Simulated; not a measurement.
# Stack of MoSi2N4 under honeycomb AsN, unshifted in a perpendicular field, part 2 of 4

What dipole does a perpendicular field induce in the stack of MoSi2N4 under honeycomb AsN, unshifted, and does the gap follow? A positive field points along +c.

Plane-wave DFT, PBE-D4, built-in PAW (the session's first sound run).

So far. Step 2 (Relaxing the slab): The lattice constant a goes from 2.950 to 2.896 Å.

## 3. Single point, field 0

A sawtooth potential applies the field, turning back in the middle of the vacuum. With the dipole correction the typed value is the field outside the slab. The induced dipole is small, so the SCF threshold is tight.

The cell differs from the one that the last finished run ended in (c 53.032 → 28.882 Å).

The input, input.yaml:

```yaml
crystal:
  lattice:
    - [2.8957200799, 0.0, 0.0]
    - [-1.4478600399, 2.5077671514, 0.0]
    - [0.0, 0.0, 28.8823950477]
  atoms:
    - { symbol: "N", position: [0.0, 0.0, 0.311608507] }
    - { symbol: Si, position: [0.3333333333, 0.6666666667, 0.3296192305] }
    - { symbol: "N", position: [0.3333333333, 0.6666666667, 0.3902290896] }
    - { symbol: Mo, position: [0.0, 0.0, 0.4333897372] }
    - { symbol: "N", position: [0.3333333333, 0.6666666667, 0.4765326237] }
    - { symbol: Si, position: [0.3333333333, 0.6666666667, 0.5371955825] }
    - { symbol: "N", position: [0.0, 0.0, 0.5549821554] }
    - { symbol: "N", position: [0.6666666667, 0.3333333333, 0.6549536773] }
    - { symbol: As, position: [0.3333333333, 0.6666666667, 0.688391493] }
kpoints:
  mp_grid: { grid: [18, 18, 1] }
  band_path:
    path: [[0, 0, 0], [0.5, 0, 0], [0.33333333, 0.33333333, 0], [0, 0, 0]]
    npoints: 16
hamiltonian:
  xc: pbe
  dispersion: d4
scf:
  occupations: { method: fermi_dirac, width: 0.02585 }
  convergence: { dr2_threshold: 1.0e-10 }
efield:
  axis: 3
  dipole_correction: true
  ramp_position: 0.97
  ramp_width: 0.06
  amplitude: 0
output:
  dos: { projected: true, e_range: [-6, 5] }
  bader: true
  write_potential: true
  write_density: true
  volumetric_format: npy
  elf: true
```

On the command line:

```
> dft run input.yaml --threads 4 --pin off --max-ram 6144MiB --backend cpu --events-out ev --progress --plain --runs-dir out
```

Numbers of over 12 decimals in the logs are rounded to 6 here.

Output:

```text
[...]
Crystal: 9 atoms, lattice volume = 209.738 Å³
Basis set: ecut = 420 eV, 4081 PW (Γ)
Bands: 40, of which v1, the nominal top of the filled ones, is band 31 counted from 1 (30 counted from 0)
Symmetry: 6 space group operations
[...]
k-points: 37 of 324 (time reversal used)
[...]
SCF iter   1: F=—  HF=-13011.402976 eV  |F-HF|=—  |Δ(HF+E_count)|=         —  Δρ=4.07e-3  dr2=7.93e-2  ethr=1.77e-3  p=-0.018 e·Å  D=-1.57e-2 V/Å  ΔV_dip=0.45 eV  dr2_dipole=2.05e-2  V_vac-E_F(+/−)=4.83/4.37 eV  ⟨swp⟩=8.8  Hψ=8059  notcnv=0  defer=1
efield: sawtooth ramp at fractional position 0.9700 (set: `efield.ramp_position`, or a place that a band, a saddle search or an elastic batch's reference lends), width 0.0600; the density the first Hamiltonian is built on has a dipole p = -0.018 e·Å; the dipole correction subtracts the counter field D = -1.57e-2 V/Å, which shifts the + side's vacuum level by +0.45 eV against the − side's; the planar-averaged density in the ramp window peaks in size at 2.0e-5 e/Å³
[...]
SCF iter   2: F=—  HF=-13011.386114 eV  |F-HF|=—  |Δ(HF+E_count)|=   1.69e-2  Δρ=2.40e-3  dr2=2.01e-2  ethr=1.28e-4  p=0.029 e·Å  D=2.47e-2 V/Å  ΔV_dip=-0.71 eV  dr2_dipole=2.10e-3  V_vac-E_F(+/−)=4.18/4.90 eV  ⟨swp⟩=3.1  Hψ=2552  notcnv=0  defer=137
[...]
SCF iter  15: F=-13011.381442 eV  HF=-13011.381442 eV  |F-HF|=5.28e-11  |Δ(HF+E_count)|=  1.46e-11  Δρ=6.42e-8  dr2=1.13e-11  ethr=1.00e-12  p=0.066 e·Å  D=5.71e-2 V/Å  ΔV_dip=-1.65 eV  dr2_dipole=8.14e-13  V_vac-E_F(+/−)=3.77/5.42 eV  ⟨swp⟩=12.2  Hψ=4238  notcnv=0
SCF 1 converged in 15 iterations: F = -13011.381442 eV  dr2 = 1.13e-11
[...]
NSCF: frozen V_eff on 49 k-points
efield: sawtooth ramp at fractional position 0.9700 (kept from the solve that this one continues, or follows in the run), width 0.0600; the density the first Hamiltonian is built on has a dipole p = 0.066 e·Å; the dipole correction subtracts the counter field D = 5.71e-2 V/Å, which shifts the + side's vacuum level by -1.65 eV against the − side's; the planar-averaged density in the ramp window peaks in size at 2.6e-6 e/Å³
[...]
SCF converged after 15 iterations
Free energy (F): -13011.381442 eV
[...]
Internal energy: -13011.380850 eV  (E = F + TS)
E sigma→0 (E₀):  -13011.381146 eV
Entropy (-TS):   -0.000591 eV (-0.066 meV/atom)
Fermi energy:    3.174123 eV
Dipole field:    D = 0.057148 V/Å  (p = 0.066240 e·Å, saw-weighted, corrected)
Work function:   Φ+ = 3.7716 eV   Φ− = 5.4222 eV
Levels:          The Fermi level and band energies are counted from a zero that moves with the ramp; work functions are not
[...]
--- Band table (eV; the first three rows and the last of 37) ---
  k-point 0: bands = [... 27 lower, 0.7366, 0.7366, 1.2096, 3.1343, 4.3499, 6.0701, 6.0701, 6.3279, ... 5 higher]
  k-point 1: bands = [... 27 lower, 0.6712, 0.7817, 1.2488, 3.1007, 4.5949, 5.9766, 6.0571, 6.2682, ... 5 higher]
  k-point 2: bands = [... 27 lower, 0.4932, 0.8563, 1.2822, 2.9475, 5.1019, 5.8568, 6.0227, 6.2073, ... 5 higher]
  k-point 36: bands = [... 27 lower, -0.1120, 1.0515, 1.7681, 2.7193, 3.8152, 5.0474, 6.3917, 6.5728, ... 5 higher]
--- Bader charges: 9 sites ---
  site symbol  charge [e]  shift [e]
     0      N     -2.3086     0.0090
     1     Si      3.0906     0.0121
     2      N     -1.6354     0.0024
     3     Mo      1.7074     0.0014
     4      N     -1.6335     0.0024
     5     Si      3.0921     0.0121
     6      N     -2.3042     0.0090
     7      N     -1.1820     0.0112
     8     As      1.1736     0.0112
  estimated error of the sums over rays = 6.0e-4 e
```

Wall time 33 s (4 threads of Arm Neoverse V2, shared host); peak memory 0.79 GiB.

The column dr2 measures how far the density is from self-consistency, as an energy; F and HF (Harris–Foulkes) agree once it is small.

Numbers from this step:

- energy at zero smearing: -13011.3811 eV
- dipole along the normal: 0.06624 e·Å
- gap along the path: 0.09379 eV
- smallest direct gap along the path: 1.058 eV
- step between the vacuum levels: -1.651 eV
- ionisation energy, upper face: 3.811 eV
- electron affinity, upper face: 3.718 eV
- ionisation energy, lower face: 5.462 eV
- gap, the smaller of path and mesh: 0.09379 eV

Running mean over a fixed 2.7 Å (it still follows the layers) of the planar mean; the ramp of the sawtooth is left out. Table of electron's electrostatic potential energy less the Fermi level by z:

```
z (Å)  electron's electrostatic potential energy less the Fermi level (eV)
  3.5                                                                 5.42
  4.0                                                                 5.42
  4.5                                                                 5.42
  5.0                                                                 5.42
  5.5                                                                 5.42
  6.0                                                                 5.40
  6.5                                                                 5.32
  7.0                                                                 4.88
  7.5                                                                 2.71
  8.0                                                                -1.78
  8.5                                                                -5.87
  9.0                                                                -8.04
  9.5                                                                -9.00
 10.0                                                                -10.1
 10.5                                                                -9.23
 11.0                                                                -8.74
 11.5                                                                -10.5
 12.0                                                                -12.5
 12.5                                                                -13.4
 13.0                                                                -12.6
 13.5                                                                -10.7
 14.0                                                                -8.80
 14.5                                                                -9.13
 15.0                                                                -10.1
 15.5                                                                -9.09
 16.0                                                                -8.14
 16.5                                                                -6.18
 17.0                                                                -2.61
 17.5                                                              -0.0794
 18.0                                                                -1.12
 18.5                                                                -3.27
 19.0                                                                -5.45
 19.5                                                                -7.07
 20.0                                                                -6.70
 20.5                                                                -4.15
 21.0                                                                -1.30
 21.5                                                                0.723
 22.0                                                                 2.64
 22.5                                                                 3.49
 23.0                                                                 3.70
 23.5                                                                 3.75
 24.0                                                                 3.77
 24.5                                                                 3.77
 25.0                                                                 3.77
 25.5                                                                 3.77
```

The density of states has structure finer than the step of the table below, so its rows give means over 0.25 eV, whole bins alone (the curve runs from -6 to 2.05 eV). Peaks (eV: height): -5.280: 7.79, -3.680: 8.19, -2.940: 8.15, -2.530: 7.20, -2.330: 12.3, -2.200: 7.23, -1.920: 8.91.

Table of density of states by energy, zero at the Fermi level of the run, which the smearing sets inside the gap; means over each step:

```
energy (eV)  density of states (states/eV a cell)
      -5.75                                  4.02
      -5.50                                  5.62
      -5.25                                  6.74
      -5.00                                  5.60
      -4.75                                  4.53
      -4.50                                  3.08
      -4.25                                  2.96
      -4.00                                  2.97
      -3.75                                  3.98
      -3.50                                  4.03
      -3.25                                  5.74
      -3.00                                  5.35
      -2.75                                  3.85
      -2.50                                  5.23
      -2.25                                  7.38
      -2.00                                  5.38
      -1.75                                 0.994
      -1.50                                 0.609
      -1.25                                  1.00
      -1.00                                  4.05
      -0.75                                  1.57
      -0.50                                 0.767
      -0.25                                 0.404
       0.00                                 0.306
       0.25                                 0.712
       0.50                                 0.751
       0.75                                  1.55
       1.00                                  1.10
       1.25                                 0.787
       1.50                                 0.692
       1.75                                 0.640
```

Projected DOS per atom over height of the atomic layer and energy from the Fermi level. Layers: N Si N Mo N Si N N As from below.

Values in states/eV, 22 rows by 9 columns, each cell a mean:
```
0.00 0.00 0.01 0.15 0.01 0.00 0.00 0.21 0.37
0.00 0.00 0.00 0.00 0.00 0.00 0.00 0.25 0.39
0.00 0.00 0.00 0.00 0.00 0.00 0.00 0.35 0.44
0.00 0.00 0.00 0.00 0.00 0.00 0.00 0.68 0.68
0.00 0.00 0.00 0.00 0.00 0.00 0.00 0.34 0.34
0.00 0.00 0.01 0.06 0.01 0.00 0.01 0.16 0.14
0.01 0.01 0.04 0.30 0.05 0.01 0.01 0.00 0.00
0.02 0.01 0.11 0.99 0.11 0.01 0.02 0.00 0.00
0.08 0.04 0.25 2.74 0.26 0.04 0.08 0.00 0.00
0.09 0.00 0.08 0.06 0.08 0.00 0.08 0.00 0.00
0.29 0.01 0.35 0.05 0.37 0.01 0.43 0.52 0.19
0.84 0.03 1.01 0.31 1.02 0.03 0.96 0.88 0.44
1.03 0.04 1.08 0.48 1.06 0.03 0.70 0.62 0.45
0.64 0.04 0.97 0.70 0.90 0.04 0.51 0.48 0.46
0.70 0.06 0.84 0.69 0.88 0.07 0.80 0.51 0.68
0.59 0.08 0.85 0.63 0.87 0.09 0.62 0.37 0.10
0.50 0.07 0.46 0.49 0.46 0.06 0.47 0.28 0.07
0.55 0.10 0.33 0.49 0.33 0.10 0.55 0.36 0.10
0.66 0.18 0.53 0.65 0.53 0.18 0.66 0.63 0.22
0.90 0.30 0.76 0.66 0.76 0.28 0.86 0.90 0.41
0.95 0.34 0.70 0.47 0.69 0.35 0.98 1.06 0.55
0.59 0.27 0.65 0.51 0.67 0.28 0.62 0.53 0.33
```
Columns: height of the atomic layer (Å) from 9 to 19.9 (not evenly spaced); rows upwards: energy from the Fermi level (eV) from -5.96 to 2.05.

The electronic bands at the labelled points (eV, zero at the Fermi level of the run, which the smearing sets inside the gap):

```
  point  band 28  band 29  band 30  band 31  band 32  band 33  band 34  band 35
      Γ    -2.44    -2.44    -1.96    -0.04     1.18     2.90     2.90     3.15
halfway    -2.87    -2.41    -1.95    -0.98     1.42     2.65     2.79     3.30
      M    -2.44    -2.40    -1.89    -1.00     0.05     2.44     2.82     3.22
halfway    -2.98    -2.20    -1.82    -0.80     0.77     2.53     3.47     3.49
      K    -3.29    -2.12    -1.41    -0.45     0.64     1.87     3.22     3.40
halfway    -2.58    -2.41    -1.96    -1.14     2.07     2.55     3.11     3.38
      Γ    -2.44    -2.44    -1.96    -0.04     1.18     2.90     2.90     3.15
```

Electrostatic potential energy in the ca plane at fractional y = 0.667, with atoms of Si and N and As within 0.2 Å of it. With pseudopotentials it is smooth inside the atoms' cores, unlike the true potential.

Ten even steps from '0' (-50 eV) to '9' (8 eV), each cell a mean:
```
97545799998888999999988888999999999999999999
97545799998888999999988888999999999999999999
88767889987678999999987667999999999999999999
47888745774226899999876776899999999999999999
04888400461003799999867997799999999999999999
04888300451003799999868997799999999999999999
37888734773125899999876776899999999999999999
88767889987668999999986667999999999999999999
```
Columns run along c (16.0 Å, from fractional 0.39 to 0.95 of the cell; values clipped at the 3rd and 97th percentile), rows up along a (2.9 Å). Atoms in or near the plane, at fractional coordinates: N at (0.48, 0.33), Si at (0.54, 0.33), As at (0.69, 0.33).

Valence density in the ca plane at fractional y = 0.667, with atoms of Si and N and As within 0.2 Å of it. It is the smooth field of the valence electrons, not physical close to the nuclei.

Ten steps, logarithmic in the rise over the least value, from '0' (0 e/Å³) to '9' (23 e/Å³), each cell a mean:
```
12333211001222210001222211000000000000000000
12343211001222210001222211000000000000000000
22232222111222100001122222100000000000000000
43222344321122100000124663200000000000000000
54212455432011100000127995210000000000000000
64212465432011100000127996210000000000000000
43222344322122100000124764210000000000000000
22222222211222100001122322100000000000000000
```
Columns run along c (16.0 Å, from fractional 0.39 to 0.95 of the cell), rows up along a (2.9 Å). Atoms in or near the plane, at fractional coordinates: N at (0.48, 0.33), Si at (0.54, 0.33), As at (0.69, 0.33).

ELF in the ca plane at fractional y = 0.667, with atoms of Si and N and As within 0.2 Å of it. It is the smooth field of the valence electrons, not physical close to the nuclei.

Values, 5 rows by 16 columns, each cell a mean:
```
0.00 0.00 0.00 0.00 0.00 0.01 0.23 0.64 0.57 0.11 0.14 0.40 0.14 0.11 0.61 0.60
0.00 0.00 0.00 0.00 0.00 0.01 0.15 0.59 0.58 0.33 0.42 0.25 0.44 0.31 0.61 0.54
0.00 0.00 0.00 0.00 0.00 0.00 0.04 0.28 0.24 0.75 0.65 0.28 0.65 0.73 0.24 0.27
0.00 0.00 0.00 0.00 0.00 0.00 0.03 0.19 0.22 0.78 0.52 0.32 0.51 0.78 0.20 0.18
0.00 0.00 0.00 0.00 0.00 0.00 0.10 0.52 0.50 0.51 0.61 0.21 0.63 0.48 0.52 0.47
```
Columns run along c (16.0 Å, from fractional 0.04 to 0.60 of the cell), rows up along a (2.9 Å). Atoms in or near the plane, at fractional coordinates: Si at (0.33, 0.33), N at (0.39, 0.33), N at (0.48, 0.33), Si at (0.54, 0.33).

The gap is 0.09 eV, with the valence edge 3.81 eV and the conduction edge 3.72 eV under the upper vacuum level.

## 4. Atoms held, field 0.1 V/Å

input.yaml: that of step 3 with these lines changed.

```diff
@@ -31,6 +31,4 @@
   ramp_width: 0.06
-  amplitude: 0
+  amplitude: 0.1
 output:
-  dos: { projected: true, e_range: [-6, 5] }
-  bader: true
   write_potential: true
@@ -38,2 +36 @@
   volumetric_format: npy
-  elf: true
```

Output:

```text
[...]
Crystal: 9 atoms, lattice volume = 209.738 Å³
Basis set: ecut = 420 eV, 4081 PW (Γ)
Bands: 40, of which v1, the nominal top of the filled ones, is band 31 counted from 1 (30 counted from 0)
Symmetry: 6 space group operations
[...]
k-points: 37 of 324 (time reversal used)
[...]
k-point 0: bands = [... 27 lower, 0.7357, 0.7357, 1.2425, 3.1335, 4.4417, 6.0692, 6.0692, 6.3279, ... 5 higher]
  k-point 1: bands = [... 27 lower, 0.6703, 0.8002, 1.2777, 3.0999, 4.6887, 5.9736, 6.0562, 6.2674, ... 5 higher]
  k-point 2: bands = [... 27 lower, 0.4921, 0.8868, 1.3109, 2.9469, 5.2001, 5.8524, 6.0218, 6.2060, ... 5 higher]
  k-point 36: bands = [... 27 lower, -0.0338, 1.0409, 1.7604, 2.7192, 3.8920, 5.0482, 6.4220, 6.6189, ... 5 higher]
[key lines of the parts left out:]
SCF converged after 17 iterations
Free energy (F): -13011.390499 eV
Fermi energy:    3.210801 eV
Dipole field:    D = 0.098803 V/Å  (p = 0.114522 e·Å, saw-weighted, corrected)
```

Elapsed: 19 s, on 4 threads; peak memory 0.76 GiB; 74 s of CPU time.

The dipole is 0.115 e·Å, 0.0483 e·Å from its value without field, and the gap 0.168 eV.

## 5. Single point, field -0.1 V/Å

input.yaml: that of step 4 with these lines changed.

```diff
@@ -31,3 +31,3 @@
   ramp_width: 0.06
-  amplitude: 0.1
+  amplitude: -0.1
 output:
```

Output:

```text
[...]
Crystal: 9 atoms, lattice volume = 209.738 Å³
Basis set: ecut = 420 eV, 4081 PW (Γ)
Bands: 40, of which v1, the nominal top of the filled ones, is band 31 counted from 1 (30 counted from 0)
Symmetry: 6 space group operations
[...]
k-points: 37 of 324 (time reversal used)
[...]
k-point 0: bands = [... 27 lower, 0.7231, 0.7231, 1.1804, 3.1211, 4.2758, 6.0565, 6.0565, 6.3132, ... 5 higher]
  k-point 1: bands = [... 27 lower, 0.6578, 0.7565, 1.2224, 3.0873, 4.5183, 5.9648, 6.0434, 6.2544, ... 5 higher]
  k-point 2: bands = [... 27 lower, 0.4799, 0.8229, 1.2563, 2.9337, 5.0196, 5.8467, 6.0089, 6.1944, ... 5 higher]
  k-point 36: bands = [... 27 lower, -0.1707, 1.0499, 1.7651, 2.7046, 3.7576, 5.0315, 6.3512, 6.5430, ... 5 higher]
[key lines of the parts left out:]
SCF converged after 20 iterations
Free energy (F): -13011.377298 eV
Fermi energy:    3.139969 eV
Dipole field:    D = 0.014227 V/Å  (p = 0.016490 e·Å, saw-weighted, corrected)
```

Wall time 19 s (4 threads); peak memory 0.76 GiB.

The dipole is 0.0165 e·Å, -0.0497 e·Å from its value without field, and the gap 0.052 eV.

## 6. Atoms held, field 0.2 V/Å

input.yaml: that of step 5 with these lines changed.

```diff
@@ -31,3 +31,3 @@
   ramp_width: 0.06
-  amplitude: -0.1
+  amplitude: 0.2
 output:
```

Output:

```text
[...]
Crystal: 9 atoms, lattice volume = 209.738 Å³
Basis set: ecut = 420 eV, 4081 PW (Γ)
Bands: 40, of which v1, the nominal top of the filled ones, is band 31 counted from 1 (30 counted from 0)
Symmetry: 6 space group operations
[...]
k-points: 37 of 324 (time reversal used)
[...]
k-point 0: bands = [... 27 lower, 0.7077, 0.7077, 1.2882, 3.1064, 4.5703, 6.0407, 6.0407, 6.3003, ... 5 higher]
  k-point 1: bands = [... 27 lower, 0.6423, 0.8050, 1.3187, 3.0727, 4.8190, 5.9430, 6.0278, 6.2392, ... 5 higher]
  k-point 2: bands = [... 27 lower, 0.4641, 0.9063, 1.3541, 2.9194, 5.3336, 5.8207, 5.9936, 6.1781, ... 5 higher]
  k-point 36: bands = [... 27 lower, 0.0826, 1.0073, 1.7327, 2.6913, 4.0066, 5.0206, 6.4192, 6.7107, ... 5 higher]
[key lines of the parts left out:]
SCF converged after 16 iterations
Free energy (F): -13011.404247 eV
Fermi energy:    3.252984 eV
Dipole field:    D = 0.138043 V/Å  (p = 0.160004 e·Å, saw-weighted, corrected)
```

Wall time 18 s (4 threads); peak memory 0.75 GiB.

The dipole is 0.160 e·Å, 0.0938 e·Å from its value without field, and the gap 0.307 eV.

[end of part 2 of 4]

[Logs are printed without paths, hosts, clocks, repeated set-up lines and the standing remarks that a program may print on its own settings, such as how far it seeks lower states.]

[Hosts, paths, dates, database ids (printed as entryN), source tags and the programs' standing remarks are cut or masked in the printed files.]

[Maps of the electrostatic potential energy from the program leave out the sawtooth potential of an applied field or a dipole correction, so their vacuum need not be flat; planar profiles and work functions include it.]

[The density of states shown here was stored with 400 of the rows of the run's finer table, so its peaks can read low, often by over a quarter, or be missed, and its means over a window can be off by a tenth or more.]
